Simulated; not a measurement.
# A SrO/KF heterostructure: alignment and tunnelling, part 2 of 3

Is the second crystal in SrO/KF a barrier for electrons, for holes, or both? The lead is SrO rock salt(001) and the layer set into it KF rock salt(001), on a common net of side 3.677 Å (+0.0 % and -4.1 % against typed lattice constants near PBE's). Layer spacings come from each crystal relaxed along the normal on that net, and the joins take the mean spacing. The first steps treat the bulk crystals alone. LDA has lattice constants of its own, so the true strain differs.

LDA DFT, plane waves, PAW files (the session's first sound run).

So far, slowest decay in the lead, at its filling level (Å⁻¹): step 6 (T(E) of the stack, stack SrO 7 / KF 1, barrier thickness …) 0.260.

## 7. T(E) of the stack, stack SrO 7 / KF 2, barrier thickness 5.11 Å

System of this step: SrO (7) / KF (2). The cell holds 18 atoms: 7 O, 7 Sr, 2 F and 2 K. Its edges and angles: a = 3.677 Å, b = 3.677 Å, c = 22.801 Å, α = 85.4°, β = 85.4°, γ = 90.0°. Regions: 0: SrO, 14 atoms (7 O and 7 Sr); 1: KF, 4 atoms (2 F and 2 K). The structure's axis is c.

A thicker layer on the same net, with the same lead.

Input file input.yaml:

```yaml
crystal:
  lattice:
    - [3.677, 0.0, 0.0]
    - [0.0, 3.677, 0.0]
    - [1.8385, 1.8385, 22.6520805513]
  atoms:
    - { symbol: O, position: [0.0, 0.0, 0.0] }
    - { symbol: Sr, position: [0.5, 0.5, 0.0] }
    - { symbol: O, position: [0.4448102784, 0.4448102784, 0.1103794431] }
    - { symbol: Sr, position: [-0.0551897216, -0.0551897216, 0.1103794431] }
    - { symbol: O, position: [-0.1103794431, -0.1103794431, 0.2207588863] }
    - { symbol: Sr, position: [0.3896205569, 0.3896205569, 0.2207588863] }
    - { symbol: O, position: [0.3344308353, 0.3344308353, 0.3311383294] }
    - { symbol: Sr, position: [-0.1655691647, -0.1655691647, 0.3311383294] }
    - { symbol: O, position: [-0.2207588863, -0.2207588863, 0.4415177725] }
    - { symbol: Sr, position: [0.2792411137, 0.2792411137, 0.4415177725] }
    - { symbol: O, position: [0.2240513922, 0.2240513922, 0.5518972157] }
    - { symbol: Sr, position: [-0.2759486078, -0.2759486078, 0.5518972157] }
    - { symbol: O, position: [-0.3311383294, -0.3311383294, 0.6622766588] }
    - { symbol: Sr, position: [0.1688616706, 0.1688616706, 0.6622766588] }
    - { symbol: F, position: [0.1128488226, 0.1128488226, 0.7743023549] }
    - { symbol: K, position: [-0.3871511774, -0.3871511774, 0.7743023549] }
    - { symbol: F, position: [-0.443987152, -0.443987152, 0.8879743039] }
    - { symbol: K, position: [0.056012848, 0.056012848, 0.8879743039] }
kpoints:
  mp_grid: { grid: [8, 8, 1] }
scf:
  occupations: { method: fixed }
  max_iter: 120
hamiltonian:
  xc: lda
output:
  eigenvalues: true
  transmission:
    leads: [[6, 8]]
    kpoints: [[0.0, 0.0]]
    e_range: [-1.5, 5.0]
    de: 0.08
  write_potential: true
  write_density: true
  volumetric_format: npy
  elf: true
```

Started as:

```sh
> dft run input.yaml --threads 4 --pin off --max-ram 10240MiB --backend cpu --events-out ev --progress --plain --runs-dir out
```

Wall time 9.8 s (4 threads of Intel Xeon 6975P-C (Granite Rapids), shared host); peak memory 1.1 GiB; 37 s of CPU time.

Numbers from this step:

* free energy: -32604.8328 eV
* Fermi energy: 6.956 eV
* gap on the k-mesh: 3.069 eV
* potential step in the lower lead: 4.1 meV

One spin. Transmission, mean over the listed wavevectors against energy, zero at the highest filled level on the SCF mesh:

| energy (eV) | transmission, mean over the listed wavevectors |
| --- | --- |
| -1.5000 | 0 |
| -1.2600 | 0.00826 |
| -1.0200 | 0.0166 |
| -0.7800 | 0.0246 |
| -0.4600 | 0.0387 |
| -0.2200 | 0.161 |
| 0.0200 | 0.0109 |
| 0.2600 | 0 |
| 0.5000 | 0 |
| 0.7400 | 0 |
| 0.9800 | 0 |
| 1.2200 | 0 |
| 1.4600 | 0 |
| 1.7800 | 0 |
| 2.0200 | 0 |
| 2.2600 | 0 |
| 2.5000 | 0 |
| 2.7400 | 0 |
| 2.9800 | 0 |
| 3.2200 | 9.6e-4 |
| 3.4600 | 0.00293 |
| 3.7800 | 0.473 |
| 4.0200 | 0.974 |
| 4.2600 | 1.02 |
| 4.5000 | 1.03 |
| 4.7400 | 1.06 |

Electrostatic potential energy in the ca plane at fractional y = 0.000, with atoms of O within 0.2 Å of it. With pseudopotentials it is smooth inside the atoms' cores, unlike the true potential.

Ten even steps from '0' (-34 eV) to '9' (12 eV), each cell a mean:
```
51037899999999888999988778999999998620269971
50016899999999877899999999999999999876789997
63137899999998777789999999999999999998999999
87678999999999877889999999999999999999999999
98889999999999988999999999999999999999999999
99999998888899999999988789999999999999999999
99999998777899999999874468999999999877899999
99999998777899999999850027899548998632589999
88889999888899999999850016898215998300169983
76578999999999999999874357899526998300059960
```
Columns run along c (16.0 Å, from fractional 0.30 to 1.00 of the cell; values clipped at the 3rd and 97th percentile), rows up along a (3.7 Å).

Valence density in the ca plane at fractional y = 0.000, with atoms of O within 0.2 Å of it. It is the smooth field of the valence electrons, not physical close to the nuclei.

Ten steps, logarithmic in the rise over the least value, from '0' (0.0 e/Å³) to '9' (5.5 e/Å³), each cell a mean:
```
57764223443211233211124432113454213688753369
67875224554312344321122221001222101356532246
56764223554312344321122221000111000122211123
34543113443211344321122221000110000000000011
12322112333211233211122221000110000000000001
12221112333211233321134431111221000111100011
12221112444212344432246653113443211344321123
12221112344312345432357774235776323577642245
23332112333211344432357775236897424789863368
45543112332211233321246664225787424799863479
```
Columns run along c (16.0 Å, from fractional 0.30 to 1.00 of the cell), rows up along a (3.7 Å).

ELF in the ca plane at fractional y = 0.000, with atoms of O within 0.2 Å of it. It is the smooth field of the valence electrons, not physical close to the nuclei.

Ten even steps from '0' (0.02) to '9' (0.86), each cell a mean:
```
69725953882499997149999402565420001100001343
99613998981499997149999613788740035420001100
76411689840378985128999403788740047740013332
22100023200134542003665101455420024420012332
00000000000000000000110000011100001100000110
00000000000000000001121100022100022221001332
43200000000000000002333200256510257764016897
87510466310011110000111100156510278885038999
89713999950267652001110000012200157775028999
48725976981489985116875100111000012332015999
```
Columns run along c (16.0 Å, from fractional 0.00 to 0.70 of the cell), rows up along a (3.7 Å). Atoms in or near the plane, at fractional coordinates: O at (0.00, 0.00).

At the listed wavevectors the lead's channels close after +0.02 eV and open again at +3.06 eV (grid energies). At +3.26 eV, 0.2 eV over the upper of these grid energies, the mean transmission is 0.0012, and at -0.18 eV it is 0.15. In the worse lead the potential repeats within 4.1 meV, which the program lets pass.

## 8. T(E) of the stack, stack SrO 7 / KF 3, barrier thickness 7.69 Å

System of this step: SrO (7) / KF (3). The cell holds 20 atoms: 7 O, 7 Sr, 3 F and 3 K. Its edges and angles: a = 3.677 Å, b = 3.677 Å, c = 25.227 Å, α = 90.0°, β = 90.0°, γ = 90.0°. Regions: 0: SrO, 14 atoms (7 O and 7 Sr); 1: KF, 6 atoms (3 F and 3 K). The structure's axis is c.

Input file input.yaml:

```yaml
crystal:
  lattice:
    - [3.677, 0.0, 0.0]
    - [0.0, 3.677, 0.0]
    - [0.0, 0.0, 25.2269866974]
  atoms:
    - { symbol: O, position: [0.0, 0.0, 0.0] }
    - { symbol: Sr, position: [0.5, 0.5, 0.0] }
    - { symbol: O, position: [0.5, 0.5, 0.0991130676] }
    - { symbol: Sr, position: [0.0, 0.0, 0.0991130676] }
    - { symbol: O, position: [0.0, 0.0, 0.1982261351] }
    - { symbol: Sr, position: [0.5, 0.5, 0.1982261351] }
    - { symbol: O, position: [0.5, 0.5, 0.2973392027] }
    - { symbol: Sr, position: [0.0, 0.0, 0.2973392027] }
    - { symbol: O, position: [0.0, 0.0, 0.3964522703] }
    - { symbol: Sr, position: [0.5, 0.5, 0.3964522703] }
    - { symbol: O, position: [0.5, 0.5, 0.4955653378] }
    - { symbol: Sr, position: [0.0, 0.0, 0.4955653378] }
    - { symbol: O, position: [0.0, 0.0, 0.5946784054] }
    - { symbol: Sr, position: [0.5, 0.5, 0.5946784054] }
    - { symbol: F, position: [0.5, 0.5, 0.6952696937] }
    - { symbol: K, position: [0.0, 0.0, 0.6952696937] }
    - { symbol: F, position: [0.0, 0.0, 0.7973392027] }
    - { symbol: K, position: [0.5, 0.5, 0.7973392027] }
    - { symbol: F, position: [0.5, 0.5, 0.8994087117] }
    - { symbol: K, position: [0.0, 0.0, 0.8994087117] }
kpoints:
  mp_grid: { grid: [8, 8, 1] }
scf:
  occupations: { method: fixed }
  max_iter: 120
hamiltonian:
  xc: lda
output:
  eigenvalues: true
  transmission:
    leads: [[6, 8]]
    kpoints: [[0.0, 0.0]]
    e_range: [-1.5, 5.0]
    de: 0.08
  write_potential: true
  write_density: true
  volumetric_format: npy
```

Run time: 9.2 s. Hardware: 4 threads; peak memory 1.1 GiB.

One spin. The transmission, mean over the listed wavevectors by energy, zero at the highest filled level on the SCF mesh:

| energy (eV) | transmission, mean over the listed wavevectors |
| --- | --- |
| -1.50 | 0 |
| -1.26 | 9.8e-4 |
| -1.02 | 0.00223 |
| -0.86 | 0.00335 |
| -0.62 | 0.00620 |
| -0.38 | 0.0156 |
| -0.14 | 0.0252 |
| 0.02 | 0.00102 |
| 0.10 | 0 |
| 0.26 | 0 |
| 0.50 | 0 |
| 0.74 | 0 |
| 0.98 | 0 |
| 1.22 | 0 |
| 1.38 | 0 |
| 1.62 | 0 |
| 1.86 | 0 |
| 2.10 | 0 |
| 2.26 | 0 |
| 2.50 | 0 |
| 2.74 | 0 |
| 2.98 | 0 |
| 3.22 | 2.1e-5 |
| 3.38 | 5.6e-5 |
| 3.62 | 1.6e-4 |
| 3.86 | 0.885 |
| 4.10 | 1.00 |
| 4.34 | 1.00 |
| 4.50 | 1.00 |
| 4.74 | 1.01 |
| 4.98 | 1.04 |

At the listed wavevectors the lead's channels close after +0.02 eV and open again at +3.06 eV (grid energies). At +3.26 eV, 0.2 eV over the upper of these grid energies, the mean transmission is 2.8e-5, and at -0.18 eV it is 0.032. In the worse lead the potential repeats within 4.1 meV, which the program lets pass.

## 9. T(E) of the stack, stack SrO 7 / KF 4, barrier thickness 10.26 Å

System of this step: SrO (7) / KF (4). The cell holds 22 atoms: 7 O, 7 Sr, 4 F and 4 K. Cell: a = 3.677 Å, b = 3.677 Å, c = 27.923 Å, α = 86.2°, β = 86.2°, γ = 90.0°. Regions: 0: SrO, 14 atoms (7 O and 7 Sr); 1: KF, 8 atoms (4 F and 4 K). The structure's axis is c.

Input file input.yaml:

```yaml
crystal:
  lattice:
    - [3.677, 0.0, 0.0]
    - [0.0, 3.677, 0.0]
    - [1.8385, 1.8385, 27.8018928433]
  atoms:
    - { symbol: O, position: [0.0, 0.0, 0.0] }
    - { symbol: Sr, position: [0.5, 0.5, 0.0] }
    - { symbol: O, position: [0.4550332049, 0.4550332049, 0.0899335902] }
    - { symbol: Sr, position: [-0.0449667951, -0.0449667951, 0.0899335902] }
    - { symbol: O, position: [-0.0899335902, -0.0899335902, 0.1798671803] }
    - { symbol: Sr, position: [0.4100664098, 0.4100664098, 0.1798671803] }
    - { symbol: O, position: [0.3650996147, 0.3650996147, 0.2698007705] }
    - { symbol: Sr, position: [-0.1349003853, -0.1349003853, 0.2698007705] }
    - { symbol: O, position: [-0.1798671803, -0.1798671803, 0.3597343607] }
    - { symbol: Sr, position: [0.3201328197, 0.3201328197, 0.3597343607] }
    - { symbol: O, position: [0.2751660246, 0.2751660246, 0.4496679509] }
    - { symbol: Sr, position: [-0.2248339754, -0.2248339754, 0.4496679509] }
    - { symbol: O, position: [-0.2698007705, -0.2698007705, 0.539601541] }
    - { symbol: Sr, position: [0.2301992295, 0.2301992295, 0.539601541] }
    - { symbol: F, position: [0.1845617776, 0.1845617776, 0.6308764447] }
    - { symbol: K, position: [-0.3154382224, -0.3154382224, 0.6308764447] }
    - { symbol: F, position: [-0.361746331, -0.361746331, 0.7234926619] }
    - { symbol: K, position: [0.138253669, 0.138253669, 0.7234926619] }
    - { symbol: F, position: [0.0919455604, 0.0919455604, 0.8161088791] }
    - { symbol: K, position: [-0.4080544396, -0.4080544396, 0.8161088791] }
    - { symbol: F, position: [-0.4543625482, -0.4543625482, 0.9087250963] }
    - { symbol: K, position: [0.0456374518, 0.0456374518, 0.9087250963] }
kpoints:
  mp_grid: { grid: [8, 8, 1] }
scf:
  occupations: { method: fixed }
  max_iter: 120
hamiltonian:
  xc: lda
output:
  eigenvalues: true
  transmission:
    leads: [[6, 8]]
    kpoints: [[0.0, 0.0]]
    e_range: [-1.5, 5.0]
    de: 0.08
  write_potential: true
  write_density: true
  volumetric_format: npy
```

Run time: 14 s. Hardware: 4 threads; peak memory 1.5 GiB.

One spin. The transmission, mean over the listed wavevectors by energy, zero at the highest filled level on the SCF mesh:

| energy (eV) | transmission, mean over the listed wavevectors |
| --- | --- |
| -1.50 | 0 |
| -1.34 | 5.9e-5 |
| -1.18 | 1.2e-4 |
| -0.94 | 1.9e-4 |
| -0.78 | 2.5e-4 |
| -0.62 | 3.3e-4 |
| -0.46 | 4.8e-4 |
| -0.30 | 0.00118 |
| -0.06 | 9.0e-4 |
| 0.02 | 1.1e-4 |
| 0.10 | 0 |
| 0.26 | 0 |
| 0.42 | 0 |
| 0.58 | 0 |
| 0.74 | 0 |
| 0.98 | 0 |
| 1.14 | 0 |
| 1.30 | 0 |
| 1.46 | 0 |
| 1.62 | 0 |
| 1.86 | 0 |
| 2.02 | 0 |
| 2.18 | 0 |
| 2.34 | 0 |
| 2.50 | 0 |
| 2.74 | 0 |
| 2.90 | 0 |
| 3.06 | 7.1e-8 |
| 3.22 | 4.4e-7 |
| 3.38 | 1.4e-6 |
| 3.54 | 3.5e-6 |
| 3.78 | 0.842 |
| 3.94 | 0.997 |
| 4.10 | 0.990 |
| 4.26 | 0.995 |
| 4.42 | 0.999 |
| 4.66 | 1.00 |
| 4.82 | 1.00 |
| 4.98 | 1.02 |

At the listed wavevectors the lead's channels close after +0.02 eV and open again at +3.06 eV (grid energies). At +3.26 eV, 0.2 eV over the upper of these grid energies, the mean transmission is 6.2e-7, and at -0.18 eV it is 0.0020. In the worse lead the potential repeats within 4.1 meV, which the program lets pass.

## 10. T(E) of the stack, stack SrO 7 / KF 5, barrier thickness 12.84 Å

System of this step: SrO (7) / KF (5). The cell holds 24 atoms: 7 O, 7 Sr, 5 F and 5 K. Its edges and angles: a = 3.677 Å, b = 3.677 Å, c = 30.377 Å, α = 90.0°, β = 90.0°, γ = 90.0°. Regions: 0: SrO, 14 atoms (7 O and 7 Sr); 1: KF, 10 atoms (5 F and 5 K). The structure's axis is c.

Input file input.yaml:

```yaml
crystal:
  lattice:
    - [3.677, 0.0, 0.0]
    - [0.0, 3.677, 0.0]
    - [0.0, 0.0, 30.3767989894]
  atoms:
    - { symbol: O, position: [0.0, 0.0, 0.0] }
    - { symbol: Sr, position: [0.5, 0.5, 0.0] }
    - { symbol: O, position: [0.5, 0.5, 0.0823103197] }
    - { symbol: Sr, position: [0.0, 0.0, 0.0823103197] }
    - { symbol: O, position: [0.0, 0.0, 0.1646206395] }
    - { symbol: Sr, position: [0.5, 0.5, 0.1646206395] }
    - { symbol: O, position: [0.5, 0.5, 0.2469309592] }
    - { symbol: Sr, position: [0.0, 0.0, 0.2469309592] }
    - { symbol: O, position: [0.0, 0.0, 0.3292412789] }
    - { symbol: Sr, position: [0.5, 0.5, 0.3292412789] }
    - { symbol: O, position: [0.5, 0.5, 0.4115515986] }
    - { symbol: Sr, position: [0.0, 0.0, 0.4115515986] }
    - { symbol: O, position: [0.0, 0.0, 0.4938619184] }
    - { symbol: Sr, position: [0.5, 0.5, 0.4938619184] }
    - { symbol: F, position: [0.5, 0.5, 0.5773998544] }
    - { symbol: K, position: [0.0, 0.0, 0.5773998544] }
    - { symbol: F, position: [0.0, 0.0, 0.6621654068] }
    - { symbol: K, position: [0.5, 0.5, 0.6621654068] }
    - { symbol: F, position: [0.5, 0.5, 0.7469309592] }
    - { symbol: K, position: [0.0, 0.0, 0.7469309592] }
    - { symbol: F, position: [0.0, 0.0, 0.8316965116] }
    - { symbol: K, position: [0.5, 0.5, 0.8316965116] }
    - { symbol: F, position: [0.5, 0.5, 0.9164620639] }
    - { symbol: K, position: [0.0, 0.0, 0.9164620639] }
kpoints:
  mp_grid: { grid: [8, 8, 1] }
scf:
  occupations: { method: fixed }
  max_iter: 120
hamiltonian:
  xc: lda
output:
  eigenvalues: true
  dos: { projected: true, e_range: [-5, 7], de: 0.05 }
  transmission:
    leads: [[6, 8]]
    kpoints: [[0.0, 0.0]]
    e_range: [-1.5, 5.0]
    de: 0.08
  write_potential: true
  write_density: true
  volumetric_format: npy
checkpoint:
  write: b5.run
  compress: false
  write_wavefunctions: false
```

The job ended after 15 s (4 threads; peak memory 1.5 GiB).

At the listed wavevectors the lead's channels close after +0.02 eV and open again at +3.06 eV (grid energies). At +3.26 eV, 0.2 eV over the upper of these grid energies, the mean transmission is 1.4e-8, and at -0.18 eV it is 2.6e-4. In the worse lead the potential repeats within 4.1 meV, which the program lets pass.

## 11. Comparing the runs

Times are for 4 threads of Intel Xeon 6975P-C (Granite Rapids), shared host. Results by setting:

| no. | barrier thickness (Å) | potential step in the lower lead (meV) | time | memory (GiB) |
| --- | --- | --- | --- | --- |
| 1 | 2.54 | 4.7 | 7 s | 0.88 |
| 2 | 5.11 | 4.1 | 9.8 s | 1.1 |
| 3 | 7.69 | 4.1 | 9.2 s | 1.1 |
| 4 | 10.26 | 4.1 | 14 s | 1.5 |
| 5 | 12.84 | 4.1 | 15 s | 1.5 |

The runs together. The transmission, mean over the listed wavevectors by energy, zero at the highest filled level on the SCF mesh:

| energy (eV) | 2.54 | 5.11 | 7.69 | 10.26 | 12.84 |
| --- | --- | --- | --- | --- | --- |
| -1.5000 | 0.0572 | 0 | 0 | 0 | 0 |
| -1.2600 | 0.213 | 0.00826 | 9.8e-4 | 8.9e-5 | 1.1e-5 |
| -1.0200 | 0.415 | 0.0166 | 0.00223 | 1.7e-4 | 2.1e-5 |
| -0.7800 | 0.673 | 0.0246 | 0.00408 | 2.5e-4 | 3.4e-5 |
| -0.4600 | 1.00 | 0.0387 | 0.0106 | 4.8e-4 | 7.6e-5 |
| -0.2200 | 0.923 | 0.161 | 0.0391 | 0.00228 | 3.1e-4 |
| 0.0200 | 0 | 0.0109 | 0.00102 | 1.1e-4 | 1.2e-5 |
| 0.2600 | 0 | 0 | 0 | 0 | 0 |
| 0.5000 | 0 | 0 | 0 | 0 | 0 |
| 0.7400 | 0 | 0 | 0 | 0 | 0 |
| 0.9800 | 0 | 0 | 0 | 0 | 0 |
| 1.2200 | 0 | 0 | 0 | 0 | 0 |
| 1.4600 | 0 | 0 | 0 | 0 | 0 |
| 1.7800 | 0 | 0 | 0 | 0 | 0 |
| 2.0200 | 0 | 0 | 0 | 0 | 0 |
| 2.2600 | 0 | 0 | 0 | 0 | 0 |
| 2.5000 | 0 | 0 | 0 | 0 | 0 |
| 2.7400 | 0 | 0 | 0 | 0 | 0 |
| 2.9800 | 0.0244 | 0 | 0 | 0 | 0 |
| 3.2200 | 0.0814 | 9.6e-4 | 2.1e-5 | 4.4e-7 | 9.4e-9 |
| 3.4600 | 0.137 | 0.00293 | 8.3e-5 | 2.2e-6 | 6.2e-8 |
| 3.7800 | 1.08 | 0.473 | 0.560 | 0.842 | 0.944 |
| 4.0200 | 1.20 | 0.974 | 0.995 | 0.991 | 0.958 |
| 4.2600 | 1.24 | 1.02 | 1.00 | 0.995 | 0.997 |
| 4.5000 | 1.27 | 1.03 | 1.00 | 1.00 | 1.000 |
| 4.7400 | 1.30 | 1.06 | 1.01 | 1.00 | 1.00 |

## 12. Aligning the bands

This step: Band offsets by the line-up of averaged potentials, LDA DFT, plane waves, PAW files.

The middles of both crystals in the thickest stack are taken as bulk-like. The averaged potential there ties each bulk run's band edges to one scale.

Input file align.yaml:

```yaml
offset:
  left: { bulk: { run: SrO.run }, window: [5.644, 10.645], period: 2.5003 }
  right: { bulk: { run: KF.run }, window: [21.175, 25.454], period: 2.5749 }
  interface: { run: b5.run, axis: 3 }
```

Started as:

```sh
> dft align-bands align.yaml -- --threads 4 --pin off
```

Wall time 0.08 s (4 threads).

Numbers from this step:

| Item | Value |
| --- | --- |
| valence-band offset | -2.946 eV |
| conduction-band offset | 0.3830 eV |
| line-up of the mean potentials | 3.914 eV |
| climb of the potential across the left window | 3.36e-6 eV |
| climb of the potential across the right window | -0.003467 eV |

The valence offset is -2.95 eV. Inside the windows the averaged potential varies by 0.0048 eV at most, within the program's limit of 0.03 eV. By hand: the valence edge lies +5.501 eV from the mean potential in the first crystal and -1.360 eV in the second, and the means differ by +3.914 eV across the join, so the offset is (-1.360) − (+5.501) + (+3.914) = -2.946 eV.

## 13. The alignment as a diagram

This step: Band alignment, LDA DFT, plane waves, PAW files.

No new run: the edges on one scale.

The band alignment (eV, zero at the valence edge of the left side):

|  | conduction bottom | valence top |
| --- | --- | --- |
| SrO (LDA) | 2.95 | 0.00 |
| KF (LDA) | 3.34 | -2.95 |

## 14. Relaxing the interfaces

This step: LDA DFT, plane waves, PAW files.

The stack is relaxed at a fixed cell, since the spacings at the joins were only estimated. The total length stays as laid. The atoms in the middle of the lead are held.

input.yaml: that of step 10 with these lines changed.

```diff
@@ -37,16 +37,7 @@
   xc: lda
+relax:
+  f_tol: 0.03
+  max_steps: 40
+  constraints: [{ sites: [2, 3, 4, 5, 6, 7, 8, 9, 10, 11] }]
 output:
-  eigenvalues: true
-  dos: { projected: true, e_range: [-5, 7], de: 0.05 }
-  transmission:
-    leads: [[6, 8]]
-    kpoints: [[0.0, 0.0]]
-    e_range: [-1.5, 5.0]
-    de: 0.08
-  write_potential: true
-  write_density: true
-  volumetric_format: npy
-checkpoint:
-  write: b5.run
-  compress: false
-  write_wavefunctions: false
+  forces: true
```

Started as:

```sh
> dft run input.yaml --threads 4 --pin off --max-ram 10240MiB --backend cpu --events-out ev --progress --plain --runs-dir out
```

Wall time 27 s (4 threads); peak memory 1.5 GiB; 1.7 min of CPU time.

Relaxation path:

| step | energy less that of the first step (eV) | largest force component (eV/Å) |
| --- | --- | --- |
| 1 | 0.0000 | 0.3929 |
| 2 | -0.0108 | 0.3086 |
| 3 | -0.0319 | 0.0745 |
| 4 | -0.0325 | 0.0531 |
| 5 | -0.0329 | 0.0047 |

The run keeps the 16 symmetry operations that it works with, so distortions that break them were not tested.

The atoms that moved most (Å):

| atom | dx | dy | dz | length |
| --- | --- | --- | --- | --- |
| O13 | 0.000 | 0.000 | -0.049 | 0.049 |
| O1 | 0.000 | 0.000 | 0.049 | 0.049 |
| F23 | 0.000 | 0.000 | 0.039 | 0.039 |
| F15 | 0.000 | 0.000 | -0.039 | 0.039 |
| Sr14 | 0.000 | 0.000 | -0.024 | 0.024 |
| Sr2 | 0.000 | 0.000 | 0.024 | 0.024 |
| F21 | 0.000 | 0.000 | -0.021 | 0.021 |
| F17 | 0.000 | 0.000 | 0.021 | 0.021 |

This step gave:

```
free energy  : -39483.1960 eV
Fermi energy : 6.532 eV
```

The largest force component on a free atom ends at 0.0047 eV/Å.

(Part 2 of 3 ends here.)

[Logs are printed without paths, hosts, clocks, repeated set-up lines and the standing remarks that a program may print on its own settings, such as how far it seeks lower states.]

[Hosts, paths, dates, database ids (printed as entryN), source tags and the programs' standing remarks are cut or masked in the printed files.]
